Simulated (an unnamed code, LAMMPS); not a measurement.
# A ladder of settings on amorphous poly(p-phenylene) (as short chains C26H22) at 500 K (144 atoms), part 3 of 3

One fixed geometry of amorphous poly(p-phenylene) (as short chains C26H22) at 500 K (144 atoms) is solved on a ladder of settings. A setting counts as converged where the r.m.s. difference of forces stays under 1 % of the r.m.s. force.

unnamed code; Kohn-Sham DFT, PBE+D3(BJ), PAW (set soft_2), plane waves.

The cell: 78 C and 66 H. The network of contacts between molecules at the start is that of the classical potential that made the cell. The density was typed from a rule of thumb and may lie off the real one at this temperature. The Brillouin zone is sampled at Γ only, in a cell whose shortest periodic width is 12 Å.

So far. Step 7 (Cutoff 500 eV): Forces differ from the reference by 3.8 meV/Å r.m.s., 0.34 % of their size, within a tolerance of 1 %; the energy by -2.5 meV/atom. Step 8 (With scf.mixing.preconditioner = "resta"): Forces differ from the reference by 0 meV/Å r.m.s., 0 % of their size. The change had no effect here: energy, forces and cycles are those of the reference.

## 10. The reference in detail (continued)

Valence density in the bc plane at fractional x = 0.302, with atoms of C and H within 0.2 Å of it. It is the smooth field of the valence electrons, not physical close to the nuclei.

Values in e/Å³, 13 rows by 16 columns, each cell a mean:
```
0.9 1.5 0.8 0.8 0.4 0.1 0.0 0.0 0.0 0.0 0.0 0.0 0.0 0.0 0.0 0.1
0.8 1.2 1.1 1.2 0.5 0.1 0.0 0.0 0.1 0.1 0.0 0.0 0.0 0.0 0.0 0.1
0.3 0.2 0.1 0.2 0.1 0.1 0.1 0.3 1.1 0.7 0.0 0.0 0.0 0.0 0.0 0.1
0.1 0.0 0.0 0.0 0.0 0.4 1.3 1.5 1.3 0.4 0.0 0.0 0.0 0.0 0.0 0.0
0.0 0.0 0.1 0.3 0.2 0.4 1.2 0.8 0.3 0.1 0.0 0.0 0.0 0.0 0.0 0.0
0.4 0.4 0.4 1.4 0.9 0.3 0.2 0.1 0.0 0.0 0.0 0.1 0.1 0.2 0.2 0.2
1.7 1.0 0.3 0.4 0.3 0.1 0.0 0.0 0.1 0.1 0.1 0.3 0.3 0.5 1.3 1.6
0.5 0.2 0.1 0.1 0.0 0.0 0.0 0.2 1.2 0.6 0.6 0.8 0.4 0.6 1.8 1.0
0.1 0.0 0.0 0.2 0.2 0.1 0.0 0.1 0.8 1.1 0.6 1.1 1.6 1.7 1.6 0.6
0.0 0.0 0.0 0.2 1.1 1.0 0.2 0.1 0.5 0.6 0.1 0.4 1.1 0.6 0.3 0.2
0.0 0.0 0.0 0.1 1.0 1.5 0.6 0.1 0.0 0.0 0.0 0.1 0.2 0.1 0.0 0.0
0.4 1.0 0.4 0.1 0.2 1.2 1.5 0.4 0.0 0.0 0.0 0.0 0.0 0.0 0.0 0.1
1.0 1.2 0.3 0.1 0.1 0.2 0.3 0.1 0.0 0.0 0.0 0.0 0.0 0.0 0.0 0.2
```
Columns run along b (11.8 Å), rows up along c (11.8 Å). Atoms in or near the plane, at fractional coordinates: C at (0.08, 0.92), H at (0.11, 0.10), C at (0.92, 0.46), C at (0.89, 0.35), C at (0.78, 0.31), C at (0.03, 0.49), C at (0.41, 0.69), H at (0.51, 0.42), H at (0.56, 0.28), H at (0.55, 0.81).

Mean Löwdin charges: C -0.10, H +0.19 e (they miss 1.2 % of the electrons, so they add up to more than the cell's charge). The largest share in the top eV of filled states is C p (96 % of the projected weight), and in the lowest eV of empty states C p (95 % of the projected weight).

## 11. Distances and neighbours

Bonds and neighbours are counted at the geometry of the runs.

Density 1.03 g/cm³, 11.28 Å³ an atom.

Pair distribution functions g(r), in bins of 0.1 Å:

```tsv
r (Å)	total	C-C	C-H	H-H
0.95	0.00	0.00	0.00	0.00
1.05	3.97	0.00	7.99	0.00
1.15	2.95	0.00	5.93	0.00
1.25	0.00	0.00	0.00	0.00
1.35	3.26	11.10	0.00	0.00
1.45	2.23	7.60	0.00	0.00
1.55	0.10	0.18	0.00	0.24
1.65	0.23	0.00	0.00	1.10
1.75	0.28	0.00	0.00	1.35
1.85	0.15	0.00	0.00	0.70
1.95	0.16	0.00	0.19	0.31
2.05	0.85	0.00	1.48	0.57
2.15	1.70	0.00	3.32	0.26
2.25	0.82	0.08	1.20	0.94
2.35	1.16	3.10	0.05	1.08
2.45	1.77	4.68	0.12	1.57
2.55	0.73	0.73	0.46	1.37
2.65	0.92	0.24	1.21	1.18
2.75	1.07	1.33	0.96	0.95
2.85	0.79	0.53	0.71	1.31
2.95	0.67	0.39	0.75	0.89
3.05	0.64	0.18	0.84	0.82
3.15	0.69	0.25	0.69	1.31
3.25	0.55	0.00	0.78	0.79
3.35	1.13	0.07	1.88	0.84
3.45	0.99	0.21	1.52	0.80
3.55	0.76	0.37	0.84	1.13
3.65	0.86	1.27	0.62	0.85
3.75	1.04	1.30	0.98	0.81
3.85	1.07	0.54	1.45	0.88
3.95	1.10	0.76	1.43	0.80
4.05	0.93	0.62	1.10	0.94
4.15	0.95	0.81	1.05	0.90
4.25	1.12	1.37	0.93	1.21
4.35	1.02	1.05	0.90	1.26
4.45	0.99	0.71	1.08	1.19
4.55	0.97	0.64	1.04	1.26
4.65	0.94	0.86	1.06	0.74
4.75	1.04	0.87	1.17	0.97
4.85	1.16	1.21	1.07	1.31
4.95	1.22	1.21	1.11	1.50
5.05	1.08	1.15	1.10	0.93
5.15	1.00	1.14	1.06	0.67
5.25	0.93	1.03	0.90	0.86
```

Bonds by pair of elements; cutoffs follow the first minimum of g(r), held within bounds set by covalent radii, and pairs that aren't listed don't count as bonded:

```tsv
pair A-B	cutoff (Å)	bonds	mean length (Å)	spread (Å)	shortest (Å)	B about A	A about B
C-C	1.85	87	1.40	0.04	1.33	2.23	2.23
C-H	1.34	66	1.09	0.033	1.02	0.846	1
```

How many atoms have how many bonded neighbours:

```tsv
element	mean	1	3	4
C	3.08	0	72	6
H	1	66	0	0
```

Rings of the network by King's shortest-path rule, up to 12 atoms, one path for each pair of neighbours; H, halogens, alkali and alkaline-earth atoms are left out, and the last column divides by all other atoms, bonded or not:

```tsv
ring size (atoms)	rings	per network atom
6	12	0.154
```

First main peaks of g(r), for some of the pairs, lie near 1.4 Å (C-C) and 1.1 Å (C-H). Counting bonds as in the table, 92 % of C atoms have 3 and all H atoms have 1 bonded neighbour. All rings counted have 6 atoms.

A closer look about C121, which bears the longest force: 8 atoms, nearest first, numbered in the order of the input, with positions taken from that point.

```tsv
atom	x	y	z	distance (Å)	bonds	Löwdin charge (e)	Fx	Fy	Fz (eV/Å)
C121	0.00	0.00	0.00	0.00	3	-0.12	1.61	-1.92	-3.71
H141	0.51	-0.56	-0.82	1.12	1	0.18	-0.18	0.36	0.36
C120	0.12	-0.49	1.24	1.33	3	-0.15	-0.73	0.63	2.18
C116	-0.82	1.01	-0.40	1.36	3	0.04	-2.04	1.97	1.45
H140	0.63	-1.37	1.47	2.11	1	0.20	1.19	-1.29	0.15
C119	-0.57	0.15	2.26	2.34	3	0.07	0.39	0.08	-0.65
C117	-1.55	1.68	0.62	2.36	3	-0.15	1.27	-2.73	1.25
C113	-1.01	1.43	-1.76	2.48	3	0.04	-0.36	-0.18	-0.90
```

The column of bonds counts only the pairs C-C within 1.85 Å, C-H within 1.34 Å; other neighbours, such as metal atoms beside each other in a compound, aren't counted, and periodic images can show an atom twice.

## 12. What came out

- free energy per atom: -143.2295 eV/atom
- pressure: 3.156 GPa
- r.m.s. force component: 1.123 eV/Å
- gap (highest filled to lowest empty level): 3.002 eV
- wall time of the 6 DFT runs: 4.4 min

Tightening the reference moves its forces by 0.34 % with a cutoff of 500 eV, within the tolerance. No finished run tests a denser k-mesh on its own, so convergence there is open. Scf.mixing.preconditioner = "resta" had no effect here: forces stay within 0.002 meV/Å and the energy within 0.002 meV/atom. Among the changes of functional, dispersion, potentials or spin set against this reference, r2SCAN+rVV10 (500 eV) moves the forces most, by 93 meV/Å r.m.s. (8.3 %).

Between filled and empty levels lie 3.00 eV (at Γ alone); a semilocal functional tends to put such gaps too low. It is the spacing of short capped chains, not of the long polymer. In a disordered cell it changes from sample to sample, and tail or defect levels can set it. Counting bonds as in the table, 92 % of C atoms have 3 and all H atoms have 1 bonded neighbour.

**Limits.** The force components of 1.1 eV/Å r.m.s. hold both thermal displacement and the mismatch between the potential that made the cell and DFT, above all in bond lengths inside molecules. The pressure of 3.2 GPa is that of one thermal frame, in which the classical model's bond lengths enter as well as the volume, without the kinetic term and with the strain of bonds inside molecules.

Wall times in the study that this comes from, which may hold more runs than are used here (H11C13, 144 atoms), on shared hosts:

| program | run | level | k-mesh | cutoff | hardware | runs | wall time |
| --- | --- | --- | --- | --- | --- | --- | --- |
| unnamed code | SCF and DOS | PBE+D3(BJ) | 1×1×1 | 420 eV | 4 threads of Arm Neoverse V2 | 2 | 18 to 19 s each |
| unnamed code | SCF and DOS | RPBE+D3(BJ) | 1×1×1 | 420 eV | 4 threads of Arm Neoverse V2 | 1 | 18 s |
| unnamed code | SCF and DOS | r2SCAN+rVV10 | 1×1×1 | 500 eV | 4 threads of Arm Neoverse V2 | 1 | 2.2 min |
| unnamed code | SCF and DOS | PBE+D3(BJ) | 1×1×1 | 820 eV | 4 threads of Arm Neoverse V2 | 1 | 54 s |
| unnamed code | SCF and DOS | PBE+D3(BJ) | 1×1×1 | 500 eV | 4 threads of Arm Neoverse V2 | 1 | 23 s |

[Logs are printed without paths, hosts, clocks, repeated set-up lines and the standing remarks that a program may print on its own settings, such as how far it seeks lower states.]

[Hosts, paths, dates, database ids (printed as entryN), source tags and the programs' standing remarks are cut or masked in the printed files.]
